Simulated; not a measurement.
Computed results, one entry a study.

```
The 1T-NiS2 monolayer under a gate
1.0
     3.31598    0.00000    0.00000
    -1.65799    2.87173    0.00000
     0.00000    0.00000   34.35933
S Ni
2 1
Direct
  0.66667 0.33333 0.46567
  0.33333 0.66667 0.53433
  0.00000 0.00000 0.50000
# method: plane-wave DFT, PBE-D3(BJ), built-in PAW (and 2 further levels or steps)
# program: unnamed code
# settings of one run: cutoff 420 eV, 48×48×1 k-mesh, Fermi-Dirac occupations, smearing width 0.02585 eV, 1 layers, stack 1T-NiS2 monolayer, gates one, above, added electrons 0, PAW set soft 2, distance from the layer to a gate 6.5 Å
# cost: 12 runs, 14 min in all on 4 threads of Arm Neoverse V1, shared host (the runs of this entry)
# notes: This run has no spin polarisation, although Ni can carry a moment. The main runs have no spin polarisation; a magnetic state could lie lower and would change these results.
# gap with uncharged gates: 0.526 eV
# gate voltage at 10×10¹³ holes per cm²: -10.38 V
# Fermi level shift at 10×10¹³ holes per cm²: -0.43 eV
# gate voltage at 10×10¹³ electrons per cm²: +9.70 V
# Fermi level shift at 10×10¹³ electrons per cm²: +0.28 eV
# total capacitance near 8×10¹³ holes per cm²: 1.57 µF/cm²
# mean quantum capacitance near 8×10¹³ holes per cm²: 86 µF/cm²
```

[Logs are printed without paths, hosts, clocks, repeated set-up lines and the standing remarks that a program may print on its own settings, such as how far it seeks lower states.]

[Hosts, paths, dates, database ids (printed as entryN), source tags and the programs' standing remarks are cut or masked in the printed files.]

[Maps of the electrostatic potential energy from the program leave out the sawtooth potential of an applied field or a dipole correction, so their vacuum need not be flat; planar profiles and work functions include it.]
